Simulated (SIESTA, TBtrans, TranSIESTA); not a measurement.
# Sb chain with an S atom on top of one atom: electron transport, part 2 of 4

Wanted: T(E) and the current-voltage curve of Sb chain with an S atom on top of one atom. The current runs along the third cell vector; the first and last atoms are layers of the leads.

SIESTA 5.4.2, TranSIESTA 5.4.2 and TBtrans 5.4.2; PBEsol, numerical atomic orbitals (DZP), PseudoDojo norm-conserving files converted to PSML; Green functions with half-infinite leads (the session's first sound run).

So far. Step 2 (Bulk run of the lead): SIESTA lists orbital radii in bohr. The longest on the lead's atoms, 6.78 bohr, is 3.59 Å, so two such orbitals overlap up to 7.17 Å; the nearest atoms of layers two apart are 11.00 Å apart. The projectors of the pseudopotentials let the Hamiltonian reach a little farther than the overlap. Step 3 (Self-consistent junction, 0 V, case first run): The open region is not held to a fixed charge; it ends 5.9e-5 electron over neutrality, which is small.

**4. T(E) at 0 V, case first run**

This step: PBEsol, numerical atomic orbitals (DZP), PseudoDojo norm-conserving files converted to PSML; open system by non-equilibrium Green functions (TBtrans 5.4.2).

With the Hamiltonian fixed, the transmission follows on an energy grid along the real axis; no further self-consistency is needed.

File TBT.fdf:

```
TS.Voltage 0 eV
%block TBT.k
  1 0 0 0.0
  0 1 0 0.0
  0 0 1 0.0
%endblock TBT.k
%block TBT.Contour.line
  from -2.0125 eV to 2.0125 eV
  delta 0.025 eV
  method mid-rule
%endblock TBT.Contour.line
TBT.T.Bulk true
TBT.DOS.Gf true
TBT.T.Eig 3
TBT.Elecs.Eta 0.0001 eV
TBT.DOS.A true
TBT.Current.Orb true
%include DEV.fdf
```

Run with:

```console
$ OMP_NUM_THREADS=1 mpirun -n 2 tbtrans TBT.fdf > main.tbt0.out
```

What it wrote:

```text
[set-up: chosen lines alone; mixer, timer, moment and ruler lines and repeats of a warning are left out throughout]
                           *  WELCOME TO TBtrans  *
reinit: Reading from file TBT.fdf
reinit: System Label: DEV
tbt: Number of transport k-points = 1
tbt: Electronic temperature (reference)             =  300.0000 K
tbt: No applied bias
tbt:           >> Electrodes <<
tbt: >> Left
tbt:   Chemical shift                               =    0.000000 eV
tbt:   Electronic temperature                       =  300.000000 K
tbt:   Electrode self-energy imaginary Eta          =  0.1000E-03 eV
tbt: >> Right
tbt:   Chemical shift                               =    0.000000 eV
tbt:   Electronic temperature                       =  300.000000 K
tbt:   Electrode self-energy imaginary Eta          =  0.1000E-03 eV
ts:              >> TBtrans contour <<
 Left principal cell is perfect!
 Right principal cell is perfect!
Region (6): [A]-device
  [ 4 -- 9 ]
  [ 1 -- 3 ]
  [ 4 -- 5 ]
  [ 10 -- 12 ]
  [ 8 -- 9 ]
Region (3): [TRI] device region
tbt: [memory] sum of electrode and sparse: 932.145 kB
tbt: Estimated file size of DEV.TBT.nc: 5.353 MB
[...]
Currents (ensure entire Fermi function window):
Left -> Right, V [V] / I [A]:  0.00000     V /  0.00000     A
Left -> Right, V [V] / P [W]:  0.00000     V /  0.00000     W
```

It took 2.5 s on 2 MPI ranks of Arm Neoverse V1, shared host; peak memory 0.18 GiB.

This step gave:

| Property | Result |
| --- | --- |
| transmission at the Fermi level | 1.855 |
| open channels of the lead | 2.999 |
| conductance | 1.852 G₀ |
| thermopower | -3.440 μV/K |

One spin. Table of transmission by energy, zero at the Fermi level:

```tsv
energy (eV)	transmission
-2.000	0.527
-1.900	0.351
-1.800	0.0864
-1.700	0.0835
-1.600	0.845
-1.500	1.25
-1.400	1.37
-1.300	1.42
-1.200	1.43
-1.100	1.44
-1.000	1.43
-0.900	1.41
-0.800	1.39
-0.700	1.37
-0.600	1.37
-0.500	1.39
-0.400	1.44
-0.300	1.53
-0.200	1.64
-0.100	1.76
0.000	1.85
0.100	1.93
0.200	1.98
0.300	2.02
0.400	2.05
0.500	2.06
0.600	2.07
0.700	2.07
0.775	2.07
0.800	2.07
0.900	2.07
1.000	2.07
1.100	2.06
1.200	2.06
1.300	2.06
1.400	2.05
1.500	2.05
1.600	2.04
1.700	2.03
1.800	2.01
1.900	1.96
2.000	1.000
```

Mulliken DOS an atom, one spin over height of the atomic layer and energy from the Fermi level.

Values in states/eV, 22 rows by 5 columns, each cell a mean:
```
0.65 0.46 0.26 0.46 0.65
0.69 0.46 0.25 0.46 0.69
0.65 0.43 0.23 0.43 0.65
0.62 0.43 0.23 0.43 0.62
0.58 0.45 0.23 0.45 0.58
0.53 0.46 0.24 0.46 0.53
0.48 0.48 0.25 0.48 0.48
0.44 0.49 0.27 0.49 0.44
0.40 0.51 0.29 0.51 0.40
0.36 0.53 0.32 0.53 0.36
0.33 0.57 0.35 0.57 0.33
0.29 0.62 0.39 0.62 0.29
0.26 0.69 0.40 0.69 0.26
0.29 0.73 0.37 0.73 0.29
0.43 0.73 0.32 0.73 0.43
0.65 0.69 0.28 0.69 0.65
0.88 0.64 0.25 0.64 0.88
1.09 0.60 0.24 0.60 1.09
1.23 0.56 0.24 0.56 1.23
0.83 0.46 0.25 0.46 0.83
0.21 0.37 0.47 0.37 0.21
0.10 0.16 0.28 0.16 0.10
```
Columns: height of the atomic layer (Å) from 9.62 to 20.6; rows upwards: energy from the Fermi level (eV) from -2 to 2.

One spin. Table of open channels of the lead by energy, zero at the Fermi level:

energy (eV), open channels of the lead and a bar from the least value:
```
   -2.000       1.00 
   -1.900       1.00 
   -1.800       1.00 
   -1.700       1.00 
   -1.600       2.98 ##############################
   -1.500       3.00 ##############################
   -1.400       3.00 ##############################
   -1.300       3.00 ##############################
   -1.200       3.00 ##############################
   -1.100       3.00 ##############################
   -1.000       3.00 ##############################
   -0.900       3.00 ##############################
   -0.800       3.00 ##############################
   -0.700       3.00 ##############################
   -0.600       3.00 ##############################
   -0.500       3.00 ##############################
   -0.400       3.00 ##############################
   -0.300       3.00 ##############################
   -0.200       3.00 ##############################
   -0.100       3.00 ##############################
    0.000       3.00 ##############################
    0.100       3.00 ##############################
    0.200       3.00 ##############################
    0.300       3.00 ##############################
    0.400       3.00 ##############################
    0.500       3.00 ##############################
    0.600       3.00 ##############################
    0.700       3.00 ##############################
    0.800       3.00 ##############################
    0.900       3.00 ##############################
    1.000       3.00 ##############################
    1.100       3.00 ##############################
    1.200       3.00 ##############################
    1.300       3.00 ##############################
    1.400       3.00 ##############################
    1.500       3.00 ##############################
    1.600       3.00 ##############################
    1.700       3.00 ##############################
    1.800       3.00 ##############################
    1.900       3.00 ##############################
    2.000       1.00
```

One spin; device region. Table of density of states, device by energy, zero at the Fermi level; read off at these points:

```tsv
energy (eV)	density of states, device (states/eV)
-2.00	0.828
-1.90	1.16
-1.80	1.81
-1.70	2.41
-1.60	2.23
-1.50	3.91
-1.40	4.08
-1.30	4.03
-1.20	3.89
-1.10	3.72
-1.00	3.54
-0.90	3.36
-0.80	3.19
-0.70	3.04
-0.60	2.91
-0.50	2.82
-0.40	2.75
-0.30	2.71
-0.20	2.66
-0.10	2.62
0.00	2.56
0.10	2.51
0.20	2.46
0.30	2.42
0.40	2.40
0.50	2.39
0.60	2.39
0.70	2.40
0.80	2.41
0.90	2.43
1.00	2.46
1.10	2.48
1.20	2.51
1.30	2.54
1.40	2.56
1.50	2.60
1.60	2.64
1.70	2.71
1.80	2.86
1.90	3.24
1.98	3.50
2.00	0.416
```

The eigenchannel transmission by energy, zero at the Fermi level:

```tsv
energy (eV)	channel 1	channel 2	channel 3
-2.000	0.527	2.6e-11	1.1e-11
-1.900	0.351	2.2e-10	1.1e-11
-1.800	0.0864	7.6e-9	3.7e-11
-1.700	0.0835	9.9e-8	3.5e-10
-1.600	0.825	0.0176	0.00227
-1.500	0.937	0.259	0.0561
-1.400	0.960	0.333	0.0750
-1.300	0.973	0.365	0.0788
-1.200	0.981	0.380	0.0743
-1.100	0.986	0.385	0.0641
-1.000	0.990	0.386	0.0495
-0.900	0.993	0.383	0.0321
-0.800	0.995	0.379	0.0145
-0.700	0.996	0.374	0.00184
-0.600	0.997	0.367	0.00305
-0.500	0.998	0.360	0.0300
-0.400	0.999	0.351	0.0929
-0.300	0.999	0.341	0.193
-0.200	0.999	0.329	0.315
-0.100	0.999	0.441	0.316
0.000	1.000	0.553	0.302
0.100	1.000	0.645	0.286
0.200	1.000	0.716	0.269
0.300	1.000	0.770	0.252
0.400	1.000	0.812	0.233
0.500	1.000	0.845	0.214
0.600	1.000	0.871	0.196
0.700	1.000	0.893	0.177
0.800	1.000	0.912	0.159
0.900	1.000	0.928	0.141
1.000	1.000	0.943	0.125
1.100	1.000	0.956	0.109
1.200	1.000	0.968	0.0943
1.300	1.000	0.978	0.0804
1.400	1.000	0.988	0.0674
1.500	1.000	0.995	0.0552
1.600	1.000	0.999	0.0437
1.700	1.000	0.999	0.0326
1.800	1.000	0.990	0.0217
1.900	1.000	0.949	0.0109
2.000	1.000	6.1e-5	1.3e-7
```

The conductance is 1.85 G0. The largest eigenchannels at the Fermi level pass 1.00, 0.55 and 0.30. By hand: With G0 = 2e²/h = 77.48 µS, G = 1.85 × 77.48 µS = 143 µS, a resistance of 6.97 kΩ. Mott's formula S = −(π²k²T/3e) d ln T/dE has the factor 7.33 µV/K × eV at 300 K; T(−0.05 eV) = 1.808 and T(+0.05 eV) = 1.895 give a slope of 0.471 per eV and S ≈ -3.45 µV/K, against -3.44 from the full integral. The shot noise follows from the channels: F = ΣT(1 − T)/ΣT = 0.458 / 1.85 = 0.25.

**5. The open system under bias, bias 0.2 V**

This step: PBEsol, numerical atomic orbitals (DZP), PseudoDojo norm-conserving files converted to PSML; open system by non-equilibrium Green functions (TranSIESTA 5.4.2).

The lower lead's level is set to +0.1 eV and the upper one's to -0.1 eV. The run starts from the density of the voltage before, since a large jump in bias often fails to converge.

File DEV.fdf:

```
SystemLabel DEV
NumberOfAtoms 12
NumberOfSpecies 2
%block ChemicalSpeciesLabel
  1 51 Sb
  2 16 S
%endblock ChemicalSpeciesLabel
LatticeConstant 1.0 Ang
%block LatticeVectors
  9.000000 0.000000 0.000000
  0.000000 9.000000 0.000000
  0.000000 0.000000 30.250000
%endblock LatticeVectors
AtomicCoordinatesFormat Ang
%block AtomicCoordinatesAndAtomicSpecies
  4.500000 4.500000 1.375000 1
  4.500000 4.500000 4.125000 1
  4.500000 4.500000 6.875000 1
  4.500000 4.500000 9.625000 1
  4.500000 4.500000 12.375000 1
  4.500000 4.500000 15.125000 1
  6.727300 4.500000 15.125000 2
  4.500000 4.500000 17.875000 1
  4.500000 4.500000 20.625000 1
  4.500000 4.500000 23.375000 1
  4.500000 4.500000 26.125000 1
  4.500000 4.500000 28.875000 1
%endblock AtomicCoordinatesAndAtomicSpecies
XC.Functional GGA
XC.Authors PBEsol
PAO.BasisSize DZP
PAO.EnergyShift 0.01 Ry
PAO.SplitNorm 0.15
Mesh.Cutoff 250 Ry
ElectronicTemperature 300 K
Spin non-polarized
MaxSCFIterations 120
SCF.MustConverge true
SCF.DM.Tolerance 0.002
SCF.H.Tolerance 0.03 eV
TS.SCF.DM.Tolerance 0.0001
TS.SCF.H.Tolerance 3.675e-04 Ry
SCF.Mixer.Method Pulay
SCF.Mixer.Weight 0.1
SCF.Mixer.History 4
WriteMullikenPop 1
%block kgrid.MonkhorstPack
  1 0 0 0.0
  0 1 0 0.0
  0 0 5 0.0
%endblock kgrid.MonkhorstPack
%block TS.Elecs
  Left
  Right
%endblock TS.Elecs
%block TS.Elec.Left
  HS ELEC.TSHS
  chemical-potential Left
  semi-inf-direction -A3
  electrode-position 1
  bulk true
  Eta 0.0001 eV
  Out-of-core true
  tbt.Out-of-core false
%endblock TS.Elec.Left
%block TS.Elec.Right
  HS ELEC.TSHS
  chemical-potential Right
  semi-inf-direction +A3
  electrode-position end -1
  bulk true
  Eta 0.0001 eV
  Out-of-core true
  tbt.Out-of-core false
%endblock TS.Elec.Right
%block TS.ChemPots
  Left
  Right
%endblock TS.ChemPots
%block TS.ChemPot.Left
  mu V/2
  contour.eq
    begin
      C-Left
      T-Left
    end
%endblock TS.ChemPot.Left
%block TS.Contour.C-Left
  part circle
  from -50.0 eV + V/2 to -10 kT + V/2
  points 25
  method g-legendre
%endblock TS.Contour.C-Left
%block TS.Contour.T-Left
  part tail
  from prev to inf
  points 10
  method g-fermi
%endblock TS.Contour.T-Left
%block TS.ChemPot.Right
  mu -V/2
  contour.eq
    begin
      C-Right
      T-Right
    end
%endblock TS.ChemPot.Right
%block TS.Contour.C-Right
  part circle
  from -50.0 eV - V/2 to -10 kT - V/2
  points 25
  method g-legendre
%endblock TS.Contour.C-Right
%block TS.Contour.T-Right
  part tail
  from prev to inf
  points 10
  method g-fermi
%endblock TS.Contour.T-Right
TS.Elecs.Neglect.Principal true
TS.Contours.Eq.Pole 2.5 eV
%block TS.Contours.nEq
  neq
%endblock TS.Contours.nEq
%block TS.Contour.nEq.neq
  part line
  from -|V|/2 - 5 kT to |V|/2 + 5 kT
  delta 0.02 eV
  method mid-rule
%endblock TS.Contour.nEq.neq
SaveElectrostaticPotential true
DM.UseSaveDM true
SolutionMethod transiesta
TS.Voltage 0.2 eV
TS.SCF.dQ.Converge false
TS.Contours.nEq.Eta 0.005 eV
```

Run with:

```console
$ OMP_NUM_THREADS=1 mpirun -n 2 siesta DEV.fdf > main.scf0.2.out
```

What it wrote:

```text
[set-up: chosen lines alone; mixer, timer, moment and ruler lines and repeats of a warning are left out throughout]
                           *  WELCOME TO SIESTA  *
reinit: Reading from file DEV.fdf
reinit: System Label: DEV
Semicore shell(s) with 10 electrons included in the valence for Sb
# WARNING: This information might be incomplete!
siesta: System type = chain
initatomlists: Number of atoms, orbitals, and projectors:     12   211   216
redata: Spin configuration                          = none
redata: Mesh Cutoff                                 =   250.0000 Ry
redata: Max. number of SCF Iter                     =      120
Total number of electrons:   171.000000
siesta: k-grid: Number of k-points = 3
ts: Voltage                                         =    0.2000 Volts
ts: Electronic temperature                          =  300.000000 K
ts: Solution method                                 =    BTD
ts:           >> Electrodes <<
ts: >> Left
ts:   Semi-infinite direction for electrode         = negative wrt. E3
ts:   Chemical shift                                =    0.100000 eV
ts:   Electronic temperature                        =  300.000000 K
ts:   Bulk H, S in electrode region                 =    T
ts: >> Right
ts:   Semi-infinite direction for electrode         = positive wrt. E3
ts:   Chemical shift                                =   -0.100000 eV
ts:   Electronic temperature                        =  300.000000 K
ts:   Bulk H, S in electrode region                 =    T
ts:            >> Residual contour <<
ts:    Number of poles                              =   16
ts:    Number of poles                              =   16
ts:          >> Equilibrium contour <<
ts:         >> non-Equilibrium contour <<
 Left principal cell is perfect!
 Right principal cell is perfect!
Attempting to read DM, EDM from TSDE file... Succeeded...
                     *  WELCOME TO TRANSIESTA  *
InitMesh: MESH = 90 x 90 x 288 = 2332800
InitMesh: Mesh cutoff (required, used) =   250.000   250.516 Ry
[...]
transiesta: Charge distribution, target =    171.00000
Total charge                  [Q]  :    171.00013
Device                        [D]  :     80.02661
Left                          [E1] :    44.02053
Left                 / device [C1] :     0.97583
Right                         [E2] :    44.02052
Right                / device [C2] :     0.97583
Other                         [O]  :      0.98081
Excess charge                [dQ]  :  1.25524E-04
ts-q:         D        E1        C1        E2        C2         dQ
ts-q:    80.026    44.021     1.004    44.021     0.942 -0.555E-02
[...]
iscf     Eharris(eV)        E_KS(eV)     FreeEng(eV)     dDmax    Ef(eV) dHmax(eV)
ts-scf:    1   -32991.582456   -32991.790850   -32991.790850  0.037612 -4.391264  0.784492
ts-q:    80.034    44.021     0.960    44.021     0.992  0.796E-02
ts-scf:    2   -32991.775493   -32991.893151   -32991.893151  0.052474 -4.391264  1.025454
ts-q:    80.028    44.021     0.982    44.021     0.968  0.214E-03
ts-scf:    3   -32991.850137   -32991.908620   -32991.908620  0.025072 -4.391264  0.053956
ts-q:    80.028    44.021     0.980    44.021     0.971  0.521E-05
ts-scf:    4   -32991.905419   -32991.907034   -32991.907034  0.003257 -4.391264  0.028666
ts-q:    80.026    44.021     0.978    44.021     0.973 -0.157E-02
ts-scf:    5   -32991.896776   -32991.901962   -32991.901962  0.002829 -4.391264  0.017060
ts-q:    80.028    44.021     0.978    44.021     0.973  0.906E-03
ts-scf:    6   -32991.927331   -32991.914605   -32991.914605  0.000373 -4.391264  0.012296
ts-q:    80.027    44.021     0.978    44.021     0.973 -0.134E-03
ts-scf:    7   -32991.901819   -32991.908234   -32991.908234  0.000241 -4.391264  0.005362
ts-q:    80.027    44.021     0.978    44.021     0.973 -0.166E-03
ts-scf:    8   -32991.909152   -32991.908694   -32991.908694  0.000310 -4.391264  0.004384
ts-q:    80.027    44.021     0.978    44.021     0.973 -0.956E-04
ts-scf:    9   -32991.908677   -32991.908685   -32991.908685  0.000369 -4.391264  0.001716
ts-q:    80.027    44.021     0.978    44.021     0.973 -0.965E-04
ts-scf:   10   -32991.908687   -32991.908687   -32991.908687  0.000065 -4.391264  0.001104
SCF Convergence by DM+H criterion
max |DM_out - DM_in|         :     0.0000649586
max |H_out - H_in|      (eV) :     0.0011037061
     Q(TS) - Q(dev)          :    -0.0000964900
SCF cycle converged after 10 iterations
[...]
siesta: E_KS(eV) =           -27441.7811
[...]
Max    1.864691    constrained
[...]
Max    1.864691    constrained
[...]
transiesta: Charge distribution, target =    171.00000
Total charge                  [Q]  :    170.99990
Device                        [D]  :     80.02746
Left                          [E1] :    44.02053
Left                 / device [C1] :     0.97782
Right                         [E2] :    44.02052
Right                / device [C2] :     0.97276
Other                         [O]  :      0.98081
Excess charge                [dQ]  : -9.64900E-05
[...]
siesta: Final energy (eV):
siesta:  Band Struct. =   -4168.106845
siesta:       Kinetic =   16017.274218
siesta:       Hartree =   18047.353316
siesta:         Edftu =       0.000000
siesta:       Eso     =       0.000000
siesta:    Ext. field =       0.000000
siesta:         Exch. =   -6386.586773
siesta:         Corr. =    -421.345999
siesta:     Bulk bias =       0.000000
siesta:   Exch.-corr. =   -6807.932772
siesta:  Ion-electron =  -52076.933760
siesta:       Ion-ion =   -2621.542107
siesta:       Ekinion =       0.000000
siesta: D3 dispersion =       0.000000
siesta:         Total =  -27441.781106
ts:         E-dN  =       0.193961
ts:     Band Stru =   -1944.894792
ts:       Kinetic =    7344.362121
ts:      Ion-elec =  -48954.149245
ts:         Total =  -32991.908687
siesta:         Fermi =      -4.391264
siesta: Atomic forces (eV/Ang):
siesta:      1    0.006091   -0.000000    0.088884
siesta:      2   -0.020284    0.000000   -0.099911
siesta:      3    0.021660    0.000000    0.085700
siesta:      4   -0.035317   -0.000000    0.400779
siesta:      5    0.135149   -0.000000   -1.510556
siesta:      6   -1.864691   -0.000000   -0.190957
siesta:      7    1.561206    0.000000    0.107544
siesta:      8    0.229128   -0.000000    1.614097
siesta:      9   -0.003190    0.000000   -0.661230
siesta:     10   -0.012277   -0.000000    0.337984
siesta:     11   -0.020811   -0.000000    0.098952
siesta:     12    0.006427   -0.000000   -0.292872
siesta: ----------------------------------------
siesta:    Tot    0.003090   -0.000000   -0.021587
[...]
WARNING: BASIS_ENTHALPY and BASIS_HARRIS_ENTHALPY files are deprecated. They will be removed in future releases.
[...]
Mulliken Atomic Populations:
Atom #   charge [q] valence [e]  Species
     1    -0.001525   15.001525  Sb
     2     0.006562   14.993438  Sb
     3    -0.004879   15.004879  Sb
     4     0.002459   14.997541  Sb
     5     0.026555   14.973445  Sb
     6     0.049237   14.950763  Sb
     7    -0.117642    6.117642  S
     8     0.034263   14.965737  Sb
     9     0.002373   14.997627  Sb
    10    -0.002379   15.002379  Sb
    11     0.006597   14.993403  Sb
    12    -0.001525   15.001525  Sb
--------------------
 Total     0.000096
[...]
dhscf: Vacuum level (max, mean) =    0.266088    0.042645 eV
[...]
Job completed
Job completed
```

Elapsed: 19 s, on 2 MPI ranks; peak memory 0.67 GiB.

Numbers from this step:

```
excess charge of the open region : -9.65e-5 e
```

Electrostatic, mean over the points within 1.5 Å of the atoms' projections. Potential energy less that at 0 V, bias 0.2 V against z:

```tsv
z (Å)	potential energy less that at 0 V, bias 0.2 V (eV)
0	0.1000
1	0.0975
2	0.0950
3	0.0927
4	0.0908
5	0.0895
6	0.0898
7	0.0931
8	0.0863
9	0.0603
10	0.0430
11	0.0361
12	0.0477
13	0.0411
14	0.0183
15	-1.8e-4
16	-0.0164
17	-0.0385
18	-0.0526
19	-0.0396
20	-0.0395
21	-0.0548
22	-0.0818
23	-0.0948
24	-0.0916
25	-0.0904
26	-0.0913
27	-0.0930
28	-0.0952
29	-0.0976
30	-0.100
```

The open region is not held to a fixed charge; it ends 9.7e-5 electron under neutrality, which is small. Over a third of the bias falls in the electrode layers or within 2 Å of them; a longer scattering region was not tried.

(Part 2 of 4 ends here.)

[Logs are printed without paths, hosts, clocks, repeated set-up lines and the standing remarks that a program may print on its own settings, such as how far it seeks lower states.]

[Hosts, paths, dates, database ids (printed as entryN), source tags and the programs' standing remarks are cut or masked in the printed files.]

[The hand estimate by Mott's formula is printed only where it lies within 25 % of the full integral.]
